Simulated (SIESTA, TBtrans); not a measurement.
# 5 atomic layers of GaP(001), P-terminated, between Fe(100) leads (relaxed at zero bias, lead layers held): electron transport, part 3 of 3

A study of how the conductance of 5 atomic layers of GaP(001), P-terminated, between Fe(100) leads (relaxed at zero bias, lead layers held) changes with the level of theory. The current runs along the third cell vector; the first and last atoms are layers of the leads.

SIESTA 5.4.2 and TBtrans 5.4.2; PBE, numerical atomic orbitals (DZP), PseudoDojo norm-conserving files converted to PSML; other levels are named step by step (the session's first sound run).

So far, conductance (G₀): step 5 (transmission at zero bias, case PBE, DZP, periodic) 0.302.

## Step 6: The junction at zero bias, case basis SZP

This step: PBE, numerical atomic orbitals (SZP), PseudoDojo norm-conserving files converted to PSML; periodic run of the junction (SIESTA 5.4.2).

Changed here: basis SZP. A smaller basis is cheaper as a rule and a larger one more complete; the conductance shows what that is worth. The electrode was run again at this level first.

The input, DEV.fdf:

```
SystemLabel DEV
NumberOfAtoms 39
NumberOfSpecies 3
%block ChemicalSpeciesLabel
  1 26 Fe
  2 15 P
  3 31 Ga
%endblock ChemicalSpeciesLabel
LatticeConstant 1.0 Ang
%block LatticeVectors
  4.002224 0.000000 0.000000
  0.000000 4.002224 0.000000
  0.000000 0.000000 30.910825
%endblock LatticeVectors
AtomicCoordinatesFormat Ang
%block AtomicCoordinatesAndAtomicSpecies
  0.000000 0.000000 0.707500 1
  2.001112 2.001112 0.707500 1
  2.001112 0.000000 2.122500 1
  0.000000 2.001112 2.122500 1
  0.000000 0.000000 3.537500 1
  2.001112 2.001112 3.537500 1
  2.001112 0.000000 4.952500 1
  0.000000 2.001112 4.952500 1
  0.000000 0.000000 6.367500 1
  2.001112 2.001112 6.367500 1
  2.001112 0.000000 7.782500 1
  0.000000 2.001112 7.782500 1
  0.000020 -0.000011 9.220661 1
  2.001159 2.001094 9.238681 1
  2.001113 -0.000010 10.687965 1
  0.000024 2.001111 10.644239 1
  0.000000 -0.000001 11.724887 2
  2.001112 -0.000001 13.368218 3
  2.001112 2.001112 14.748673 2
  0.000001 2.001111 16.130811 3
  -0.000000 -0.000000 17.775296 2
  2.001112 0.000000 18.851432 1
  0.000001 2.001112 18.807430 1
  -0.000002 0.000001 20.273995 1
  2.001111 2.001112 20.249640 1
  2.001111 0.000001 21.690036 1
  -0.000001 2.001113 21.702931 1
  0.000000 0.000000 23.128325 1
  2.001112 2.001112 23.128325 1
  2.001112 0.000000 24.543325 1
  0.000000 2.001112 24.543325 1
  0.000000 0.000000 25.958325 1
  2.001112 2.001112 25.958325 1
  2.001112 0.000000 27.373325 1
  0.000000 2.001112 27.373325 1
  0.000000 0.000000 28.788325 1
  2.001112 2.001112 28.788325 1
  2.001112 0.000000 30.203325 1
  0.000000 2.001112 30.203325 1
%endblock AtomicCoordinatesAndAtomicSpecies
%block DM.InitSpin
  1 2.50
  2 2.50
  3 2.50
  4 2.50
  5 2.50
  6 2.50
  7 2.50
  8 2.50
  9 2.50
  10 2.50
  11 2.50
  12 2.50
  13 2.50
  14 2.50
  15 2.50
  16 2.50
  22 2.50
  23 2.50
  24 2.50
  25 2.50
  26 2.50
  27 2.50
  28 2.50
  29 2.50
  30 2.50
  31 2.50
  32 2.50
  33 2.50
  34 2.50
  35 2.50
  36 2.50
  37 2.50
  38 2.50
  39 2.50
%endblock DM.InitSpin
XC.Functional GGA
XC.Authors PBE
PAO.BasisSize SZP
PAO.EnergyShift 0.01 Ry
PAO.SplitNorm 0.15
Mesh.Cutoff 300 Ry
ElectronicTemperature 300 K
Spin polarized
MaxSCFIterations 200
SCF.MustConverge true
SCF.DM.Tolerance 0.0001
SCF.H.Tolerance 0.001 eV
SCF.Mixer.Method Pulay
SCF.Mixer.Weight 0.05
SCF.Mixer.History 10
WriteMullikenPop 1
%block kgrid.MonkhorstPack
  6 0 0 0.0
  0 6 0 0.0
  0 0 2 0.0
%endblock kgrid.MonkhorstPack
%block TS.Elecs
  Left
  Right
%endblock TS.Elecs
%block TS.Elec.Left
  HS ELEC.TSHS
  DM-init bulk
  chemical-potential Left
  semi-inf-direction -A3
  electrode-position 1
  bulk true
  Eta 0.0001 eV
  Out-of-core true
  tbt.Out-of-core false
%endblock TS.Elec.Left
%block TS.Elec.Right
  HS ELEC.TSHS
  DM-init bulk
  chemical-potential Right
  semi-inf-direction +A3
  electrode-position end -1
  bulk true
  Eta 0.0001 eV
  Out-of-core true
  tbt.Out-of-core false
%endblock TS.Elec.Right
%block TS.ChemPots
  Left
  Right
%endblock TS.ChemPots
%block TS.ChemPot.Left
  mu V/2
  contour.eq
    begin
      C-Left
      T-Left
    end
%endblock TS.ChemPot.Left
%block TS.Contour.C-Left
  part circle
  from -110.0 eV + V/2 to -10 kT + V/2
  points 40
  method g-legendre
%endblock TS.Contour.C-Left
%block TS.Contour.T-Left
  part tail
  from prev to inf
  points 10
  method g-fermi
%endblock TS.Contour.T-Left
%block TS.ChemPot.Right
  mu -V/2
  contour.eq
    begin
      C-Right
      T-Right
    end
%endblock TS.ChemPot.Right
%block TS.Contour.C-Right
  part circle
  from -110.0 eV - V/2 to -10 kT - V/2
  points 40
  method g-legendre
%endblock TS.Contour.C-Right
%block TS.Contour.T-Right
  part tail
  from prev to inf
  points 10
  method g-fermi
%endblock TS.Contour.T-Right
TS.Elecs.Neglect.Principal true
TS.Contours.Eq.Pole 2.5 eV
%block TS.Contours.nEq
  neq
%endblock TS.Contours.nEq
%block TS.Contour.nEq.neq
  part line
  from -|V|/2 - 5 kT to |V|/2 + 5 kT
  delta 0.02 eV
  method mid-rule
%endblock TS.Contour.nEq.neq
Diag.ParallelOverK true
SaveElectrostaticPotential true
DM.UseSaveDM true
SolutionMethod diagon
TS.HS.Save true
```

The run is started by

```console
$ OMP_NUM_THREADS=1 mpirun -n 4 siesta DEV.fdf > szp.scf0.out
```

Output:

```text
[...]
initatomlists: Number of atoms, orbitals, and projectors:     39   497   702
siesta: k-grid: Number of k-points = 46
Attempting to read DM from file... Failed...
InitMesh: MESH = 48 x 48 x 324 = 746496
[...]
iscf     Eharris(eV)        E_KS(eV)     FreeEng(eV)     dDmax    Ef(eV) dHmax(eV)
[...]
scf:   66  -120634.767725  -120634.767727  -120634.846726  0.000023 -4.099841  0.001718
   scf:   67  -120634.767742  -120634.767734  -120634.846728  0.000131 -4.099870  0.001171
   scf:   68  -120634.767766  -120634.767749  -120634.846730  0.000245 -4.099905  0.000711
   scf:   69  -120634.767759  -120634.767754  -120634.846730  0.000075 -4.099917  0.000434
[...]
SCF Convergence by DM+H criterion
max |DM_out - DM_in|         :     0.0000753410
max |H_out - H_in|      (eV) :     0.0004343300
SCF cycle converged after 69 iterations
siesta:         Total = -120634.767754
siesta:         Fermi =      -4.099917
Job completed
```

It took 13 min on 4 MPI ranks of Arm Neoverse V2, shared host; peak memory 1.4 GiB.

Numbers from this step:

- free energy: -120634.8467 eV
- Fermi energy: -4.100 eV
- orbitals: 497

Mulliken moment by element, in μB:

```csv
element,atoms,mean,spread (r.m.s.),least,largest
Fe,34,2.15,0.10,1.83,2.39
P,3,-0.11,0.06,-0.15,-0.02
Ga,2,-0.05,0.00,-0.05,-0.05
```

The atoms farthest from the mean of their element:

```csv
atom,"x, y, z (Å)",Mulliken moment (μB)
Fe23,"0.00, 2.00, 18.81",1.83
Fe15,"2.00, 0.00, 10.69",1.85
Fe13,"0.00, 0.00, 9.22",2.39
Fe24,"0.00, 0.00, 20.27",2.37
Fe26,"2.00, 0.00, 21.69",2.26
Fe14,"2.00, 2.00, 9.24",2.26
Fe12,"0.00, 2.00, 7.78",2.25
Fe27,"0.00, 2.00, 21.70",2.24
```

The largest force on an atom between the electrode layers is 0.60 eV/Å.

## Step 7: T(E) at 0 V, case basis SZP

This step: PBE, numerical atomic orbitals (SZP), PseudoDojo norm-conserving files converted to PSML; Hamiltonian of the periodic cell between leads' self-energies (TBtrans 5.4.2).

The input, TBT.fdf:

```
TS.Voltage 0 eV
TBT.HS DEV.TSHS
%block TBT.k
  12 0 0 0.0
  0 12 0 0.0
  0 0 1 0.0
%endblock TBT.k
%block TBT.Contour.line
  from -1.02 eV to 1.02 eV
  delta 0.04 eV
  method mid-rule
%endblock TBT.Contour.line
TBT.T.Bulk true
TBT.DOS.Gf true
TBT.T.Eig 0
TBT.Elecs.Eta 0.0001 eV
%include DEV.fdf
```

The run is started by

```console
$ OMP_NUM_THREADS=1 mpirun -n 4 tbtrans TBT.fdf > szp.tbt0.out
```

Output:

```text
[set-up: chosen lines alone; mixer, timer, moment and ruler lines and repeats of a warning are left out throughout]
                           *  WELCOME TO TBtrans  *
reinit: Reading from file TBT.fdf
reinit: System Label: DEV
tbt: Number of transport k-points = 74
tbt: Electronic temperature (reference)             =  300.0000 K
tbt: No applied bias
tbt:           >> Electrodes <<
tbt: >> Left
tbt:   Chemical shift                               =    0.000000 eV
tbt:   Electronic temperature                       =  300.000000 K
[...]
Right principal cell is perfect!
Region (15): [A]-device
  [ 13 -- 27 ]
  [ 1 -- 12 ]
  [ 13 -- 18 ]
  [ 28 -- 39 ]
  [ 20 -- 27 ]
Region (3): [TRI] device region
tbt: [memory] sum of electrode and sparse: 13.158 MB
tbt: Estimated file size of DEV.TBT_UP.nc: 7.207 MB
[...]
Currents (ensure entire Fermi function window):
Left -> Right, V [V] / I [A]:  0.00000     V /  0.00000     A
Left -> Right, V [V] / P [W]:  0.00000     V /  0.00000     W
[...]
tbt: Estimated file size of DEV.TBT_DN.nc: 7.207 MB
[...]
Currents (ensure entire Fermi function window):
Left -> Right, V [V] / I [A]:  0.00000     V /  0.00000     A
Left -> Right, V [V] / P [W]:  0.00000     V /  0.00000     W
```

The job ended after 10 min (4 MPI ranks; peak memory 0.28 GiB).

Numbers from this step:

```yaml
transmission_of_spin_up: 0.3991
transmission_of_spin_down: 0.1314
open_channels_spin_up: 4.435
open_channels_spin_down: 1.374
conductance: 0.2756 G₀
conductance_per_area: 1.33e14 S/m²
```

Each spin. The transmission by energy, zero at the Fermi level:

```csv
energy (eV),up,down
-1.000,0.141,0.327
-0.920,0.229,0.321
-0.840,0.326,0.322
-0.800,0.301,0.367
-0.720,0.272,0.353
-0.600,0.246,0.340
-0.520,0.259,0.339
-0.440,0.295,0.293
-0.320,0.318,0.127
-0.240,0.458,0.142
-0.160,0.449,0.124
-0.040,0.414,0.145
0.000,0.399,0.131
0.040,0.411,0.126
0.160,0.378,0.0941
0.240,0.361,0.0953
0.320,0.336,0.0798
0.440,0.276,0.0961
0.520,0.314,0.109
0.600,0.345,0.117
0.720,0.364,0.156
0.800,0.362,0.186
0.920,0.397,0.152
1.000,0.436,0.161
```

The conductance is 0.276 G0, 8.6 % under that of the case PBE, DZP, periodic. Per area that is a resistance of 0.00750 Ω µm².

## Step 8: Levels compared

This step: transmission of one junction over levels of basis, functional and code, with cost (SIESTA post-processed).

The levels are set side by side. They share one geometry, unless a row names other leads, so they differ by the settings that each row names.

Times from shared hosts. Ladder, by row:

```csv
level,program,"T at E_F, sum over listed spins",conductance (G0),r.m.s. of T(E) from the first row,"core-minutes, all zero-bias steps"
"PBE, DZP, periodic",TBtrans,0.6534,0.3016,0,254.5
basis SZP,TBtrans,0.5305,0.2756,0.1005,96.77
```

1e-10 stands for smaller values and for energies where a level's lead has no channel. Transmission against energy, zero at the Fermi level:

```csv
energy (eV),"PBE, DZP, periodic",basis SZP
-1.000,0.428,0.468
-0.920,0.563,0.550
-0.880,0.553,0.603
-0.800,0.584,0.669
-0.720,0.647,0.625
-0.640,0.615,0.596
-0.600,0.602,0.586
-0.520,0.652,0.598
-0.440,0.673,0.587
-0.360,0.807,0.486
-0.320,0.839,0.445
-0.240,0.770,0.600
-0.160,0.666,0.573
-0.120,0.611,0.633
-0.040,0.649,0.560
0.000,0.653,0.531
0.040,0.527,0.537
0.120,0.479,0.527
0.160,0.511,0.472
0.240,0.389,0.457
0.320,0.317,0.416
0.360,0.330,0.384
0.440,0.404,0.373
0.520,0.425,0.423
0.600,0.420,0.462
0.640,0.468,0.495
0.720,0.520,0.520
0.800,0.578,0.548
0.880,0.573,0.543
0.920,0.570,0.550
1.000,0.583,0.596
```

## Step 9: Outcome

```json
{"conductance, PBE, DZP, periodic": "0.302 G₀", "conductance, basis SZP": "0.276 G₀", "largest force component left on a free atom in the relaxation shown, at its settings": "0.0732 eV/Å"}
```

**Reading.** The conductance is 0.302 G0 by PBE, DZP, periodic and spans 0.276 (basis SZP) to 0.302 G0 (PBE, DZP, periodic) over the 2 levels of the ladder counted here; side tests aren't counted. So the choice hardly matters here. In the case PBE, DZP, periodic the junction passes 10 % of what the lead's channels allow. Its spin polarisation (up − down)/(up + down) at the Fermi level is 18 %, and it runs from 18 to 40 % within 0.08 eV. Among rungs that give a conductance the cost spans 97 to 254 core-minutes on shared hosts, where costs within about 30 % count as alike and the number of cycles enters too; among the ladder's rungs the cheapest within 10 % of the conductance by PBE, DZP, periodic is basis SZP, a match at the Fermi level that need not hold over the whole curve. In the case basis SZP T(E), summed over spins, doesn't run one way near the Fermi level; it lies from 0.53 to 0.68 within 0.08 eV. The transverse mesh and the energy step were not refined, so the conductance is not shown to be converged. The join to the bulk electrodes is poor in 1 of the transmission runs shown, as the density of states beside them shows, so differences of a few per cent between cases aren't significant. The barrier is strained to the lead's lattice, with one termination and registry; semilocal functionals give it too small a gap. Of the session's 8 records, 1 is not shown: repeated electrode runs and relaxations, cycles of the same form as earlier ones, some side tests of settings, or summaries that rest on unsound runs.

[Logs are printed without paths, hosts, clocks, repeated set-up lines and the standing remarks that a program may print on its own settings, such as how far it seeks lower states.]

[Hosts, paths, dates, database ids (printed as entryN), source tags and the programs' standing remarks are cut or masked in the printed files.]

[The hand estimate by Mott's formula is printed only where it lies within 25 % of the full integral.]
